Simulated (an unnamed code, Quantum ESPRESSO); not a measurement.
# KMgH3 (Pm-3m): modes at Γ and the response to a field, part 2 of 4

Aim: the zone-centre modes of KMgH3 (Pm-3m).

Quantum ESPRESSO 7.5; DFT LDA, scalar-relativistic, plane waves, JTH PAW pseudopotentials.

So far. Step 2 (A first look): A gap of 2.1 eV opens on this mesh, so the crystal is taken as an insulator; the start stands at -2.8 GPa. Step 4 (Ground state): The cell stands at -0.0060 GPa, close enough for phonons. The relaxed cell has a = 3.918 Å (conventional setting).

**5. Zone-centre response**

At q = 0 one unit cell holds all displacements; symmetry groups them into irreducible representations that are solved one by one. The response to a field gives ε∞ and the Born charges, which polar modes need.

File ph.in:

```
phonons
&inputph
   prefix = 'x'
   outdir = './tmp'
   fildyn = 'g.dyn'
   tr2_ph = 1.0d-18
   epsil = .true.
/
0.000000000 0.000000000 0.000000000
```

Run with:

```bash
OMP_NUM_THREADS=1 mpirun -n 4 ph.x -nk 4 -in ph.in > ph.out
```

The program printed:

```text
[banners, grids, parts of the stress and lines that vanish by symmetry left out]
[banner, memory and clock lines left out]
Program PHONON v.7.5

     ./tmp/x.save/

     file K.upf: wavefunction(s)  3S 4S 3P 4P 0D renormalized
     file Mg.upf: wavefunction(s)  3P renormalized
     file H.upf: wavefunction(s)  1S 0S 0P renormalized

     IMPORTANT: XC functional enforced from input :
     Exchange-correlation= PW
                           (   1   4   0   0   0   0   0)
     Any further DFT definition will be discarded
     Please, verify this is what you really want

     G-vector sticks info

     Reading collected, re-writing distributed wavefunctions in ./tmp/

     Number and degeneracy of irreps per q-point
       N         xq(1)         xq(2)         xq(3)   N irreps
       1   0.000000000   0.000000000   0.000000000       5
        3   3   3   3   3

     Calculation of q =    0.0000000   0.0000000   0.0000000

     phonons

     bravais-lattice index     =            0
     lattice parameter (alat)  =       7.4038  a.u.
     unit-cell volume          =     405.8480 (a.u.)^3
     number of atoms/cell      =            5
     number of atomic types    =            3
     kinetic-energy cut-off    =      50.0000  Ry
     charge density cut-off    =     250.0000  Ry
     convergence threshold     =      1.0E-18
     beta                      =       0.7000
     number of iterations used =            4
     Exchange-correlation= PW
                           (   1   4   0   0   0   0   0)

     celldm(1)=    7.40380  celldm(2)=    0.00000  celldm(3)=    0.00000
     celldm(4)=    0.00000  celldm(5)=    0.00000  celldm(6)=    0.00000

     crystal axes: (cart. coord. in units of alat)
               a(1) = (  1.0000  0.0000  0.0000 )
               a(2) = (  0.0000  1.0000  0.0000 )
               a(3) = (  0.0000  0.0000  1.0000 )

     reciprocal axes: (cart. coord. in units 2 pi/alat)
               b(1) = (  1.0000  0.0000  0.0000 )
               b(2) = (  0.0000  1.0000  0.0000 )
               b(3) = (  0.0000  0.0000  1.0000 )

     Atoms inside the unit cell:

     Cartesian axes

     site n.  atom      mass           positions (alat units)
        1  K      39.0983   tau(    1) = (    0.00000    0.00000    0.00000  )
        2  Mg     24.3050   tau(    2) = (    0.50000    0.50000    0.50000  )
        3  H       1.0080   tau(    3) = (    0.00000    0.50000    0.50000  )
        4  H       1.0080   tau(    4) = (    0.50000    0.00000    0.50000  )
        5  H       1.0080   tau(    5) = (    0.50000    0.50000    0.00000  )

     Computing dynamical matrix for
                    q = (   0.0000000   0.0000000   0.0000000 )

     49 Sym.Ops. (with q -> -q+G )

     G cutoff =  347.1277  (  27201 G-vectors)     FFT grid: ( 40, 40, 40)
     G cutoff =  277.7021  (  19381 G-vectors)  smooth grid: ( 36, 36, 36)
     number of k points=    20
                       cart. coord. in units 2pi/alat
        k(    1) = (   0.0000000   0.0000000   0.0000000), wk =   0.0092593
        k(    2) = (   0.0000000   0.0000000   0.1666667), wk =   0.0555556
        k(    3) = (   0.0000000   0.0000000   0.3333333), wk =   0.0555556
        [... further k-points left out ...]

     PseudoPot. # 1 for K  read from file:
     ./pseudo/K.upf
     Pseudo is Projector augmented-wave + core cor, Zval =  9.0
     Shape of augmentation charge: SINC**2
     Using radial grid of 1013 points,  5 beta functions with:
                l(1) =   0
                l(2) =   0
                l(3) =   1
                l(4) =   1
                l(5) =   2
     Q(r) pseudized with 0 coefficients

     PseudoPot. # 2 for Mg read from file:
     ./pseudo/Mg.upf
     Pseudo is Projector augmented-wave + core cor, Zval = 10.0
     Shape of augmentation charge: SINC**2
     Using radial grid of  976 points,  4 beta functions with:
                l(1) =   0
                l(2) =   0
                l(3) =   1
                l(4) =   1
     Q(r) pseudized with 0 coefficients

     PseudoPot. # 3 for H  read from file:
     ./pseudo/H.upf
     Pseudo is Projector augmented-wave + core cor, Zval =  1.0
     Shape of augmentation charge: SINC**2
     Using radial grid of  777 points,  3 beta functions with:
                l(1) =   0
                l(2) =   0
                l(3) =   1
     Q(r) pseudized with 0 coefficients

     Mode symmetry, O_h (m-3m)  point group:

     Electric field:
     Dielectric constant
     Born effective charges as d Force / d E

     Atomic displacements:
     There are    5 irreducible representations

     Representation     1      3 modes -  To be done

     Representation     2      3 modes -  To be done

     Representation     3      3 modes -  To be done

     Representation     4      3 modes -  To be done

     Representation     5      3 modes -  To be done

     Alpha used in Ewald sum =   2.4000

     Electric Fields Calculation

      thresh= 1.000E-02 alpha_mix =  0.700 |ddv_scf|^2 =  1.999E-08

      thresh= 1.414E-05 alpha_mix =  0.700 |ddv_scf|^2 =  4.166E-09

      thresh= 6.454E-06 alpha_mix =  0.700 |ddv_scf|^2 =  1.153E-10

      thresh= 1.074E-06 alpha_mix =  0.700 |ddv_scf|^2 =  2.283E-12

      thresh= 1.511E-07 alpha_mix =  0.700 |ddv_scf|^2 =  9.806E-14

      thresh= 3.131E-08 alpha_mix =  0.700 |ddv_scf|^2 =  2.622E-16

      thresh= 1.619E-09 alpha_mix =  0.700 |ddv_scf|^2 =  1.325E-17

      thresh= 3.641E-10 alpha_mix =  0.700 |ddv_scf|^2 =  2.372E-19

     End of electric fields calculation

          Dielectric constant in cartesian axis

          (       3.789841679       0.000000000       0.000000000 )
          (       0.000000000       3.789841679       0.000000000 )
          (       0.000000000       0.000000000       3.789841679 )

          Effective charges (d Force / dE) in cartesian axis without acoustic sum rule applied (asr)

           atom    1  K     Mean Z*:        0.95017
      Ex  (        0.95017        0.00000        0.00000 )
      Ey  (        0.00000        0.95017        0.00000 )
      Ez  (        0.00000        0.00000        0.95017 )
           atom    2  Mg    Mean Z*:        1.82441
      Ex  (        1.82441        0.00000        0.00000 )
      Ey  (        0.00000        1.82441        0.00000 )
      Ez  (        0.00000        0.00000        1.82441 )
           atom    3  H     Mean Z*:       -0.92698
      Ex  (       -1.17523        0.00000        0.00000 )
      Ey  (        0.00000       -0.80286        0.00000 )
      Ez  (        0.00000        0.00000       -0.80286 )
           atom    4  H     Mean Z*:       -0.92698
      Ex  (       -0.80286        0.00000        0.00000 )
      Ey  (        0.00000       -1.17523        0.00000 )
      Ez  (        0.00000        0.00000       -0.80286 )
           atom    5  H     Mean Z*:       -0.92698
      Ex  (       -0.80286        0.00000        0.00000 )
      Ey  (        0.00000       -0.80286        0.00000 )
      Ez  (        0.00000        0.00000       -1.17523 )

          Effective charges Sum: Mean:       -0.00636
             -0.00636        0.00000        0.00000
              0.00000       -0.00636        0.00000
              0.00000        0.00000       -0.00636

          Effective charges (d Force / dE) in cartesian axis with asr applied:
           atom    1  K     Mean Z*:        0.95144
      E*x (        0.95144        0.00000        0.00000 )
      E*y (        0.00000        0.95144        0.00000 )
      E*z (        0.00000        0.00000        0.95144 )
           atom    2  Mg    Mean Z*:        1.82568
      E*x (        1.82568        0.00000        0.00000 )
      E*y (        0.00000        1.82568        0.00000 )
      E*z (        0.00000        0.00000        1.82568 )
           atom    3  H     Mean Z*:       -0.92571
      E*x (       -1.17395        0.00000        0.00000 )
      E*y (        0.00000       -0.80159        0.00000 )
      E*z (        0.00000        0.00000       -0.80159 )
           atom    4  H     Mean Z*:       -0.92571
      E*x (       -0.80159        0.00000        0.00000 )
      E*y (        0.00000       -1.17395        0.00000 )
      E*z (        0.00000        0.00000       -0.80159 )
           atom    5  H     Mean Z*:       -0.92571
      E*x (       -0.80159        0.00000        0.00000 )
      E*y (        0.00000       -0.80159        0.00000 )
      E*z (        0.00000        0.00000       -1.17395 )

     Representation #   1 modes #   1   2   3

     Self-consistent Calculation

      thresh= 1.000E-02 alpha_mix =  0.700 |ddv_scf|^2 =  1.063E-08

      thresh= 1.031E-05 alpha_mix =  0.700 |ddv_scf|^2 =  8.290E-10

      thresh= 2.879E-06 alpha_mix =  0.700 |ddv_scf|^2 =  1.864E-11

      thresh= 4.318E-07 alpha_mix =  0.700 |ddv_scf|^2 =  2.552E-13

      thresh= 5.052E-08 alpha_mix =  0.700 |ddv_scf|^2 =  5.450E-15

      thresh= 7.382E-09 alpha_mix =  0.700 |ddv_scf|^2 =  5.728E-17

[...]
End of self-consistent calculation

     Convergence has been achieved

     Representation #   2 modes #   4   5   6

     Self-consistent Calculation

[...]
End of self-consistent calculation

     Convergence has been achieved

     Representation #   3 modes #   7   8   9

     Self-consistent Calculation

[...]
End of self-consistent calculation

     Convergence has been achieved

     Representation #   4 modes #  10  11  12

     Self-consistent Calculation

[...]
thresh= 3.552E-10 alpha_mix =  0.700 |ddv_scf|^2 =  5.728E-19

     End of self-consistent calculation

     Convergence has been achieved

     Representation #   5 modes #  13  14  15

     Self-consistent Calculation

      thresh= 1.000E-02 alpha_mix =  0.700 |ddv_scf|^2 =  2.015E-09

      thresh= 4.489E-06 alpha_mix =  0.700 |ddv_scf|^2 =  4.872E-11

      thresh= 6.980E-07 alpha_mix =  0.700 |ddv_scf|^2 =  8.733E-14

      thresh= 2.955E-08 alpha_mix =  0.700 |ddv_scf|^2 =  2.961E-16

      thresh= 1.721E-09 alpha_mix =  0.700 |ddv_scf|^2 =  5.873E-18

      thresh= 2.423E-10 alpha_mix =  0.700 |ddv_scf|^2 =  2.280E-20

     End of self-consistent calculation

     Convergence has been achieved

     Number of q in the star =    1
     List of q in the star:
          1   0.000000000   0.000000000   0.000000000

          Dielectric constant in cartesian axis

          (       3.789841679       0.000000000       0.000000000 )
          (       0.000000000       3.789841679       0.000000000 )
          (       0.000000000       0.000000000       3.789841679 )

          Effective charges (d Force / dE) in cartesian axis without acoustic sum rule applied (asr)

           atom    1  K     Mean Z*:        0.95017
      Ex  (        0.95017        0.00000        0.00000 )
      Ey  (        0.00000        0.95017        0.00000 )
      Ez  (        0.00000        0.00000        0.95017 )
           atom    2  Mg    Mean Z*:        1.82441
      Ex  (        1.82441        0.00000        0.00000 )
      Ey  (        0.00000        1.82441        0.00000 )
      Ez  (        0.00000        0.00000        1.82441 )
           atom    3  H     Mean Z*:       -0.92698
      Ex  (       -1.17523        0.00000        0.00000 )
      Ey  (        0.00000       -0.80286        0.00000 )
      Ez  (        0.00000        0.00000       -0.80286 )
           atom    4  H     Mean Z*:       -0.92698
      Ex  (       -0.80286        0.00000        0.00000 )
      Ey  (        0.00000       -1.17523        0.00000 )
      Ez  (        0.00000        0.00000       -0.80286 )
           atom    5  H     Mean Z*:       -0.92698
      Ex  (       -0.80286        0.00000        0.00000 )
      Ey  (        0.00000       -0.80286        0.00000 )
      Ez  (        0.00000        0.00000       -1.17523 )

          Effective charges Sum: Mean:       -0.00636
             -0.00636        0.00000        0.00000
              0.00000       -0.00636        0.00000
              0.00000        0.00000       -0.00636

          Effective charges (d Force / dE) in cartesian axis with asr applied:
           atom    1  K     Mean Z*:        0.95144
      E*x (        0.95144        0.00000        0.00000 )
      E*y (        0.00000        0.95144        0.00000 )
      E*z (        0.00000        0.00000        0.95144 )
           atom    2  Mg    Mean Z*:        1.82568
      E*x (        1.82568        0.00000        0.00000 )
      E*y (        0.00000        1.82568        0.00000 )
      E*z (        0.00000        0.00000        1.82568 )
           atom    3  H     Mean Z*:       -0.92571
      E*x (       -1.17395        0.00000        0.00000 )
      E*y (        0.00000       -0.80159        0.00000 )
      E*z (        0.00000        0.00000       -0.80159 )
           atom    4  H     Mean Z*:       -0.92571
      E*x (       -0.80159        0.00000        0.00000 )
      E*y (        0.00000       -1.17395        0.00000 )
      E*z (        0.00000        0.00000       -0.80159 )
           atom    5  H     Mean Z*:       -0.92571
      E*x (       -0.80159        0.00000        0.00000 )
      E*y (        0.00000       -0.80159        0.00000 )
      E*z (        0.00000        0.00000       -1.17395 )

     Diagonalizing the dynamical matrix

     q = (    0.000000000   0.000000000   0.000000000 )

 **************************************************************************
     freq (    1) =      -0.216836 [THz] =      -7.232880 [cm-1]
     freq (    2) =      -0.216836 [THz] =      -7.232880 [cm-1]
     freq (    3) =      -0.216836 [THz] =      -7.232880 [cm-1]
     freq (    4) =       5.886589 [THz] =     196.355485 [cm-1]
     freq (    5) =       5.886589 [THz] =     196.355485 [cm-1]
     freq (    6) =       5.886589 [THz] =     196.355485 [cm-1]
     freq (    7) =      17.921373 [THz] =     597.792652 [cm-1]
     freq (    8) =      17.921373 [THz] =     597.792652 [cm-1]
     freq (    9) =      17.921373 [THz] =     597.792652 [cm-1]
     freq (   10) =      19.178596 [THz] =     639.729100 [cm-1]
     freq (   11) =      19.178596 [THz] =     639.729100 [cm-1]
     freq (   12) =      19.178596 [THz] =     639.729100 [cm-1]
     freq (   13) =      38.095238 [THz] =    1270.720349 [cm-1]
     freq (   14) =      38.095238 [THz] =    1270.720349 [cm-1]
     freq (   15) =      38.095238 [THz] =    1270.720349 [cm-1]
 **************************************************************************

     Mode symmetry, O_h (m-3m)  point group:

     freq (   1-   3) =         -7.2  [cm-1]   --> T_1u G_15  G_4- I
     freq (   4-   6) =        196.4  [cm-1]   --> T_1u G_15  G_4- I
     freq (   7-   9) =        597.8  [cm-1]   --> T_1u G_15  G_4- I
     freq (  10-  12) =        639.7  [cm-1]   --> T_2u G_25  G_5-
     freq (  13-  15) =       1270.7  [cm-1]   --> T_1u G_15  G_4- I
```

This step gave:

- miss of the charge sum rule: 0.006370 e
- largest acoustic frequency at the zone centre before the sum rule: -7.23 cm⁻¹
- highest optical zone-centre mode (no LO-TO term): 1271 cm⁻¹
- lowest optical zone-centre mode: 196.4 cm⁻¹
- mean high-frequency dielectric constant: 3.790
- largest Born charge in size (third of the trace): 1.824 e

Born charge (rows field, columns displacement), before the sum rule (e), principal values of the symmetric part by kind of site:

```
atom  atoms with these values    low  middle   high   mean
  K1                        1   0.95    0.95   0.95   0.95
 Mg2                        1   1.82    1.82   1.82   1.82
  H3                        3  -1.18   -0.80  -0.80  -0.93
```

In full for Mg2:

```
1.82 0.00 0.00
0.00 1.82 0.00
0.00 0.00 1.82
```

High-frequency dielectric tensor:

```
3.79 0.00 0.00
0.00 3.79 0.00
0.00 0.00 3.79
```

The acoustic modes at Γ come out as far as 7.2 cm⁻¹ from zero, where they should vanish, a small numerical error; the Born charges miss their sum rule by 0.0064 e, which is good.

**6. Zone-centre analysis**

A rigid shift of the crystal must cost nothing, but grids and finite bases break this; the acoustic sum rule is imposed before the matrix is diagonalised again. With Born charges the intensities follow, and the static dielectric tensor.

File dynmat.in:

```
&input
   fildyn = 'g.dyn'
   asr = 'simple'
   fileig = 'dynmat.eig'
   lperm = .true.
/
```

Run with:

```bash
dynmat.x -in dynmat.in > dynmat.out
```

The program printed:

```text
[banner, memory and clock lines left out]
Program DYNMAT v.7.5

     Reading Dynamical Matrix from file g.dyn
     ...Force constants read
     ...epsilon and Z* read
     A direction for q was not specified:TO-LO splitting will be absent

     Polarizability (A^3 units)
     multiply by 0.518149 for Clausius-Mossotti correction
        13.351698    0.000000    0.000000
         0.000000   13.351698    0.000000
         0.000000    0.000000   13.351698

     IR activities are in (D/A)^2/amu units

# mode   [cm-1]    [THz]      IR
    1     -0.00   -0.0000    0.0000
    2     -0.00   -0.0000    0.0000
    3      0.00    0.0000    0.0000
    4    196.56    5.8927    0.1365
    5    196.56    5.8927    0.1365
    6    196.56    5.8927    0.1365
    7    597.81   17.9219   45.9260
    8    597.81   17.9219   45.9260
    9    597.81   17.9219   45.9260
   10    639.75   19.1793    0.0000
   11    639.75   19.1793    0.0000
   12    639.75   19.1793    0.0000
   13   1270.63   38.0924   18.5921
   14   1270.63   38.0924   18.5921
   15   1270.63   38.0924   18.5921

Electronic dielectric permittivity tensor (relative, adimensional)
         3.789842    0.000000    0.000000
         0.000000    3.789842    0.000000
         0.000000    0.000000    3.789842

 ... with zone-center polar mode contributions
         8.880959   -0.000000   -0.000000
        -0.000000    8.880959   -0.000000
        -0.000000   -0.000000    8.880959

[end of the log left out, with the tail of the file of modes that dynmat.x writes under the same name]
```

Numbers from this step:

* lowest optical zone-centre mode: 196.6 cm⁻¹
* mean static dielectric constant: 8.881

Unit eigenvectors of the mass-weighted matrix after the sum rule; no LO-TO term. The modes at Γ (shares of kinetic energy by element, %):

```
mode  frequency (cm⁻¹)  symmetry  K %  Mg %  H %
   1               0.0  acoustic   59    37    5
   2               0.0  acoustic   59    37    5
   3               0.0  acoustic   59    37    5
   4             196.6       T1u   41    57    3
   5             196.6       T1u   41    57    3
   6             196.6       T1u   41    57    3
   7             597.8       T1u    0     5   94
   8             597.8       T1u    0     5   94
   9             597.8       T1u    0     5   94
  10             639.8       T2u    0     0  100
  11             639.8       T2u    0     0  100
  12             639.8       T2u    0     0  100
  13            1270.6       T1u    0     1   99
  14            1270.6       T1u    0     1   99
  15            1270.6       T1u    0     1   99
```

Displacements in mode 5 (196.6 cm⁻¹), the largest set to 1:
```
K1   0.01  0.00 -0.67
Mg2 -0.02  0.00  1.00
H3  -0.01  0.00  0.54
H4  -0.01  0.00  0.54
H5  -0.01  0.00  0.71
```

Displacements in mode 12 (639.8 cm⁻¹), the largest set to 1:
```
K1   0.00  0.00  0.00
Mg2  0.00  0.00  0.00
H3   0.00 -0.40 -0.35
H4   1.00  0.00  0.35
H5  -1.00  0.40  0.00
```

Degenerate modes summed, no LO-TO term. Lines of the infrared spectrum (strongest = 100):

```
position (cm⁻¹)  lines merged  label  IR intensity, relative
            197             3    T1u                     0.3
            598             3    T1u                     100
            640             3    T2u                     0.0
           1271             3    T1u                      40
```

Static dielectric tensor (ions relaxed, fixed cell):

```
8.88 0.00 0.00
0.00 8.88 0.00
0.00 0.00 8.88
```

The rule moves no optical mode by more than 0.3 cm⁻¹.

(Part 2 of 4 ends here.)

[Host names and launcher messages were left out of these logs when they were recorded.]

[Logs are printed without paths, hosts, clocks, repeated set-up lines and the standing remarks that a program may print on its own settings, such as how far it seeks lower states.]

[Hosts, paths, dates, database ids (printed as entryN), source tags and the programs' standing remarks are cut or masked in the printed files.]
